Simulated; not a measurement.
# PtSSe/PtSSe (1T bilayer): band gap by G0W0 on HSE06

Wanted: the gap of PtSSe/PtSSe (1T bilayer) with a many-body correction, and the time that it takes.

Method: HSE06, then G0W0 on it, plane waves, PAW, in the unnamed code.

**1. Starting point**

The cell holds 6 atoms: 2 Pt, 2 S and 2 Se. Its edges and angles: a = 3.594 Å, b = 3.594 Å, c = 38.100 Å, α = 90.0°, β = 90.0°, γ = 120.0°. Regions: layer 1 (PtSSe), 3 atoms (1 Pt, 1 S and 1 Se); layer 2 (PtSSe), 3 atoms (1 Pt, 1 S and 1 Se). Vacuum lies along c.

The structure was relaxed with PBEsol-D3(BJ). The runs that relaxed it are not among those shown. Spin-orbit coupling is left out unless a step names it. The Coulomb interaction is cut off across the vacuum.

The logs state that the PAW files were generated under PBE.

**2. The starting point: HSE06**

HSE06 mixes in a quarter of exact exchange at short range.

This step: DFT, HSE06, plane waves, PAW; PAW set soft_1.

Input file input.yaml:

```yaml
crystal:
  lattice:
    - [3.5939179393, 0.0, 0.0]
    - [-1.7969589697, 3.1124242346, 0.0]
    - [0.0, 0.0, 38.1]
  atoms:
    - { symbol: Pt, position: [0.0, 0.0, 0.4376916655] }
    - { symbol: S, position: [0.3333333333, 0.6666666667, 0.469094015] }
    - { symbol: Se, position: [0.6666666667, 0.3333333333, 0.4024793066] }
    - { symbol: Pt, position: [0.6666666667, 0.3333333333, 0.5623057712] }
    - { symbol: S, position: [0.0, 0.0, 0.5311928772] }
    - { symbol: Se, position: [0.3333333333, 0.6666666667, 0.5975206934] }
  periodic: [true, true, false]
kpoints:
  mp_grid: { grid: [6, 6, 1] }
  band_path:
    path:
      - [0.0, 0.0, 0.0]
      - [0.5, 0.0, 0.0]
      - [0.3333333333, 0.3333333333, 0.0]
      - [0.0666666667, 0.0666666667, 0.0]
      - [0.2666666667, 0.2666666667, 0.0]
      - [0.1, 0.1, 0.0]
    npoints: 1
hamiltonian:
  xc: hse06
  pseudopotentials: { kind: paw, paw: { folder: soft_1 } }
scf:
  occupations: { method: fixed }
  n_extra_bands: 6
output:
  eigenvalues: true
```

On the command line:

```sh
$ dft run input.yaml --threads 8 --pin off --max-ram 17510MiB --backend cpu --events-out ev --progress --plain --runs-dir out
```

Numbers of over 12 decimals in the logs are rounded to 6 here.

The log of the run:

```text
scf.n_extra_bands = 6 over 40 filled bands (N_el = 80.0): the run solves 46 bands
Engine: dft, aarch64-unknown-linux-gnu
Pseudopotentials: kind: paw
Pseudopotential: Pt, paw, valence charge 18, recommended cutoff 420 eV (normal), soft_1/Pt.paw
Pseudopotential: S, paw, valence charge 6, recommended cutoff 420 eV (normal), soft_1/S.paw
Pseudopotential: Se, paw, valence charge 16, recommended cutoff 420 eV (normal), soft_1/Se.paw
Functional definition: HSE06
  parameter a = 0.25
  parameter omega = 0.11/bohr
  exchange = pbe_x - a*pbe_x_sr(omega) + a*exact_x_sr(omega)
  correlation = pbe_c
davidson cushion auto → on  (no smearing: the cushion is to keep the highest requested band from converging to the state above it; pin scf.eigensolver.cushion to override)
Crystal: 6 atoms, lattice volume = 426.179 Å³
Basis set: ecut = 420 eV, 8191 PW (Γ)
Bands: 46, of which v1, the nominal top of the filled ones, is band 40 counted from 1 (39 counted from 0)
Symmetry: 6 space group operations
Space group: P3m1 (ITA 156), of the structure as read, at distance tolerance 7.5e-5 Å
k-points: 7 of 36 (time reversal used)
Non-local potential: Pt, projectors of the file, l = 0: 3, l = 1: 2, l = 2: 2, l = 3: 1
Non-local potential: S, projectors of the file, l = 0: 2, l = 1: 2, l = 2: 1
Non-local potential: Se, projectors of the file, l = 0: 2, l = 1: 2, l = 2: 3, l = 3: 1
PAW form: soft (Blöchl's): semilocal exchange-correlation on the pseudo side does not see the compensation charge
PAW frozen core: Pt, regenerated for the run's functional, and the local potential with it (the file was generated under x = pbe(κ = 0.804, μ = 0.219515), c = pbe(β = 0.066725))
PAW frozen core: S, regenerated for the run's functional, and the local potential with it (the file was generated under x = pbe(κ = 0.804, μ = 0.219515), c = pbe(β = 0.066725))
PAW frozen core: Se, regenerated for the run's functional, and the local potential with it (the file was generated under x = pbe(κ = 0.804, μ = 0.219515), c = pbe(β = 0.066725))
PAW one-centre angular grid: Pt, 590 points (default); XC on 64 Gauss nodes
PAW one-centre angular grid: S, 110 points (default); XC on 64 Gauss nodes
PAW one-centre angular grid: Se, 590 points (default); XC on 64 Gauss nodes
Initial density: superposition of atomic densities (neutral atoms: chi_scale 0, normalization atom)
Initial wavefunctions: pseudopotential atomic-orbital guess
Functional: x = pbe(κ = 0.804, μ = 0.219515), c = pbe(β = 0.066725), warm-up for x = pbe(κ = 0.804, μ = 0.219515) + 0.25 (exact − pbe) at short range (hse, ω = 0.207870 Å⁻¹), c = pbe(β = 0.066725); HSE06 as pw.x's `hse` composes it (authors' and Libxc's form: `xc: wpbeh`)
iter 1 solved again at ethr=1.38e-2 eV; its pass at ethr=1.00e-1 eV (dr2=1.10e1 eV) is discarded
SCF iter   1: F=—  HF=-37795.778438 eV  |F-HF|=—  |Δ(HF+E_count)|=         —  Δρ=4.73e-2  dr2=1.13e1  ethr=1.38e-2  ⟨swp⟩=3.4  Hψ=1690  notcnv=0
preconditioner: auto → none  [insulator: Δε(μ)=1.386 eV  Ē_g=8.483 eV  n_scr=54 (ndim 8)  ℏωp=11.9 eV  f_vac=0.710]
SCF iter   2: F=—  HF=-37797.874446 eV  |F-HF|=—  |Δ(HF+E_count)|=    2.10e0  Δρ=4.83e-2  dr2=2.71e1  ethr=1.38e-2  ⟨swp⟩=4.3  Hψ=908  notcnv=0  defer=3  recentre
SCF iter   3: F=—  HF=-37794.473627 eV  |F-HF|=—  |Δ(HF+E_count)|=    3.40e0  Δρ=1.81e-2  dr2=1.08e1  ethr=1.38e-2  ⟨swp⟩=3.9  Hψ=842  notcnv=0  defer=3
iter 4 solved again at ethr=9.62e-4 eV; its pass at ethr=1.34e-2 eV (dr2=7.70e-1 eV) is discarded
SCF iter   4: F=—  HF=-37793.730368 eV  |F-HF|=—  |Δ(HF+E_count)|=   7.43e-1  Δρ=1.36e-2  dr2=7.84e-1  ethr=9.62e-4  ⟨swp⟩=3.6  Hψ=1456  notcnv=0  defer=4
SCF iter   5: F=—  HF=-37793.859063 eV  |F-HF|=—  |Δ(HF+E_count)|=   1.29e-1  Δρ=1.10e-2  dr2=2.65e0  ethr=9.62e-4  ⟨swp⟩=4.7  Hψ=802  notcnv=0  defer=2  recentre
SCF iter   6: F=—  HF=-37793.674137 eV  |F-HF|=—  |Δ(HF+E_count)|=   1.85e-1  Δρ=5.79e-3  dr2=1.80e-1  ethr=9.62e-4  ⟨swp⟩=3.4  Hψ=743  notcnv=0  defer=1
SCF iter   7: F=—  HF=-37793.663095 eV  |F-HF|=—  |Δ(HF+E_count)|=   1.10e-2  Δρ=2.00e-3  dr2=1.34e-2  ethr=2.25e-4  ⟨swp⟩=3.1  Hψ=727  notcnv=0
SCF iter   8: F=—  HF=-37793.663106 eV  |F-HF|=—  |Δ(HF+E_count)|=   1.08e-5  Δρ=9.30e-4  dr2=2.17e-2  ethr=1.67e-5  ⟨swp⟩=4.1  Hψ=852  notcnv=0
[...]
SCF 1 stopped early in 11 iterations: F = -37793.661458 eV  dr2 = 1.72e-5
  greatest PAW one-centre occupation: 1.000 electrons in one spin orbital (limit 2), on the Pt atom at site 3 (counted from 0), in its partial waves of l = 0
Initial density: handed on by an earlier stage of this run
Initial wavefunctions: those handed on with the density
Functional: x = pbe(κ = 0.804, μ = 0.219515) + 0.25 (exact − pbe) at short range (hse, ω = 0.207870 Å⁻¹), c = pbe(β = 0.066725); HSE06 as pw.x's `hse` composes it (authors' and Libxc's form: `xc: wpbeh`)
Exchange kernel: α = 0.2500, screened, ω = 0.2079 Å⁻¹, Wigner–Seitz truncation, v(0) = 1046.2900 eV·Å³, q-mesh 6×6×1, nearest image of the exchange supercell L = 21.56 Å, pair-density grid 18×18×180, without the augmentation charges, whose exchange is taken in its separable form by FFT convolution over the k-point mesh (sized by the pseudopotential files, 24×24×256 at the most), smooth part of the exact exchange by density-matrix convolution
Frozen-core exchange: fock
[...]
preconditioner: auto → none  [insulator: Δε(μ)=1.377 eV  Ē_g=9.801 eV  n_scr=54 (ndim 8)  ℏωp=11.9 eV  f_vac=0.714]
[...]
SCF iter   5: F=—  HF=-37802.069711 eV  |F-HF|=—  |Δ(HF+E_count)|=   2.96e-2  Δρ=7.08e-4  dr2=7.66e-4  ethr=2.15e-7  ⟨swp⟩=6.1  Hψ=1381  notcnv=0  defer=1
SCF iter   6: F=—  HF=-37802.069495 eV  |F-HF|=—  |Δ(HF+E_count)|=   2.16e-4  Δρ=2.24e-4  dr2=3.10e-4  ethr=2.15e-7  ⟨swp⟩=3.0  Hψ=882  notcnv=0
SCF iter   7: F=—  HF=-37802.070675 eV  |F-HF|=—  |Δ(HF+E_count)|=   1.18e-3  Δρ=2.23e-4  dr2=1.80e-4  ethr=1.19e-7  ⟨swp⟩=5.1  Hψ=1120  notcnv=0  defer=2
SCF iter   8: F=-37802.070631 eV  HF=-37802.070634 eV  |F-HF|=3.58e-6  |Δ(HF+E_count)|=   4.08e-5  Δρ=3.14e-5  dr2=2.00e-5  ethr=1.19e-7  ⟨swp⟩=3.0  Hψ=810  notcnv=0
SCF 2 stopped early in 8 iterations: F = -37802.070631 eV  dr2 = 2.00e-5
hybrid outer 1: dexx = +3.723e-2 eV, tail = 2.40e-4 eV
Exchange kernel: α = 0.2500, screened, ω = 0.2079 Å⁻¹, Wigner–Seitz truncation, v(0) = 1046.2900 eV·Å³, q-mesh 6×6×1, nearest image of the exchange supercell L = 21.56 Å, pair-density grid 18×18×180, without the augmentation charges, whose exchange is taken in its separable form by FFT convolution over the k-point mesh (sized by the pseudopotential files, 24×24×256 at the most), smooth part of the exact exchange by density-matrix convolution
Frozen-core exchange: fock
SCF iter   1: F=—  HF=-37802.071060 eV  |F-HF|=—  |Δ(HF+E_count)|=         —  Δρ=6.15e-5  dr2=1.82e-5  ethr=1.50e-6  ⟨swp⟩=3.1  Hψ=746  notcnv=0
preconditioner: auto → none  [insulator: Δε(μ)=1.434 eV  Ē_g=9.823 eV  n_scr=54 (ndim 8)  ℏωp=11.9 eV  f_vac=0.714]
SCF iter   2: F=—  HF=-37802.071064 eV  |F-HF|=—  |Δ(HF+E_count)|=   3.95e-6  Δρ=2.44e-5  dr2=2.03e-5  ethr=1.72e-8  ⟨swp⟩=4.3  Hψ=1083  notcnv=0
iter 3 solved again at ethr=1.50e-9 eV; its pass at ethr=1.72e-8 eV (dr2=1.20e-6 eV) is discarded
SCF iter   3: F=—  HF=-37802.071063 eV  |F-HF|=—  |Δ(HF+E_count)|=   1.34e-6  Δρ=1.46e-5  dr2=1.80e-6  ethr=1.50e-9  ⟨swp⟩=3.1  Hψ=1458  notcnv=0
SCF iter   4: F=—  HF=-37802.071066 eV  |F-HF|=—  |Δ(HF+E_count)|=   3.31e-6  Δρ=1.10e-5  dr2=4.12e-7  ethr=1.50e-9  ⟨swp⟩=4.3  Hψ=914  notcnv=0  defer=10
SCF iter   5: F=-37802.071066 eV  HF=-37802.071066 eV  |F-HF|=1.63e-8  |Δ(HF+E_count)|=   6.54e-8  Δρ=1.97e-6  dr2=4.54e-8  ethr=4.24e-10  ⟨swp⟩=3.6  Hψ=764  notcnv=0  defer=2
SCF 3 converged in 5 iterations: F = -37802.071066 eV  dr2 = 4.54e-8
hybrid outer 2: dexx = +5.128e-6 eV, tail = 2.24e-7 eV, Δε = 5.23e-3 eV (about 2.23e-4 eV left of the loop's levels)
NSCF: frozen V_eff on 6 k-points
hybrid SCF converged: 2 outer / 13 inner (+11 warm-up), last move |dexx| = 5.13e-6 eV, tail = 2.24e-7 eV
Stability not checked: this state was not tested for a lower state beside it, because the functional holds exact exchange (a hybrid, or Hartree-Fock), whose exchange loop this test does not read (fock_operator; see scf.lower_state_search)
Free energy (F): -37802.071067 eV
Frozen-core exchange: fock
Harris-Foulkes:  -37802.071067 eV  (|F-HF|=1.63e-8)
Internal energy: -37802.071067 eV  (E = F + TS)
E sigma→0 (E₀):  -37802.071067 eV
Fermi energy:    -5.405659 eV
--- Per-component energies (eV) ---
  E_band       = -2840.008134
  E_kinetic    = 1624.230169
  E_local      = -330816.723340  (includes V_loc(G=0)·N_el)
  E_nonlocal   = -233.383085
  E_hartree    = 164352.144717
  E_xc         = -652.444718
  E_vxc        = -709.387100  (∫ρ·V_xc dr)
  E_exx        = -286.700761  (= α·E_x^exact, valence–valence)
  E_paw        = -24321.810759  (= ΣΔE_a)
  E_vpaw       = -835.623768  (= ΣTr[D̂ρ^β])
  E_aug_tail   = 0.001500  (compensation charges beyond the density's cutoff)
  E_ewald      = 152539.000128
  E_core_change = -6.384919  (= ΣΔE_core)
  E_smearing   = -0.000000  (= −TS)
  E_closure    = -0.000000  (closes the sum)
  Σ components = -37802.071067   (vs F -37802.071067, Δ=7.28e-12)
--- Band table (eV; the first three rows and the last of 7) ---
  k-point 0: bands = [... 36 lower, -6.4589, -6.1129, -6.1129, -5.5151, -2.4141, -2.4141, -2.0187, -2.0187, ... 2 higher]
  k-point 1: bands = [... 36 lower, -6.5739, -6.5462, -6.1927, -5.4057, -3.6001, -3.2772, -2.8021, -2.3187, ... 2 higher]
  k-point 2: bands = [... 36 lower, -7.4712, -7.0835, -6.9893, -6.5536, -3.6610, -2.9873, -2.8885, -2.3068, ... 2 higher]
  k-point 6: bands = [... 36 lower, -7.7432, -7.6630, -7.2923, -7.0456, -3.9702, -3.6350, -3.2345, -2.6256, ... 2 higher]
  the weakly bound empty levels are not read free of the cell's end (exact_exchange)
```

The job ended after 2.3 min (8 threads of Arm Neoverse V1, shared host; peak memory 7.3 GiB).

Reading the cycles: dr2 is the Hartree energy of the density residual (eV), the measure of convergence; HF is the Harris–Foulkes estimate of the energy, which meets the free energy F at convergence.

This step gave:

- gap: 1.122 eV
- valence top at: k = (0.067, 0.067, 0.000)
- conduction bottom at: k = (0.267, 0.267, 0.000)
- least direct gap: 1.806 eV
- cell height: 38.1 Å
- thickness between outer atoms: 7.431 Å
- ionisation potential (top face): 5.258 eV
- electron affinity (top face): 4.136 eV
- exact-exchange fraction: 0.25

Over mesh and listed points the gap is 1.122 eV, from k = (0.067, 0.067, 0.000) to k = (0.267, 0.267, 0.000). The least direct gap found is 1.806 eV, at k = (0.000, 0.167, 0.000). On the 6×6×1 mesh alone the same run gives 1.435 eV, so that mesh misses an edge of HSE06: 1.435 − 1.122 = +0.313 eV. The program's warnings for this run: metallic iterate.

(Continued in part 2 of 2.)

[Paths, hosts, dates, memory and timing lines, banners, echoed tables and standing remarks are left out of the program output.]

[Logs are printed without paths, hosts, clocks, repeated set-up lines and the standing remarks that a program may print on its own settings, such as how far it seeks lower states.]

[Runs of the session that timed out or met a known fault of the program may be left out.]

[Cells called generated may have been cut or substituted from an entry of the Crystallography Open Database or the Materials Project.]

[Hosts, paths, dates, database ids (printed as entryN), source tags and the programs' standing remarks are cut or masked in the printed files.]
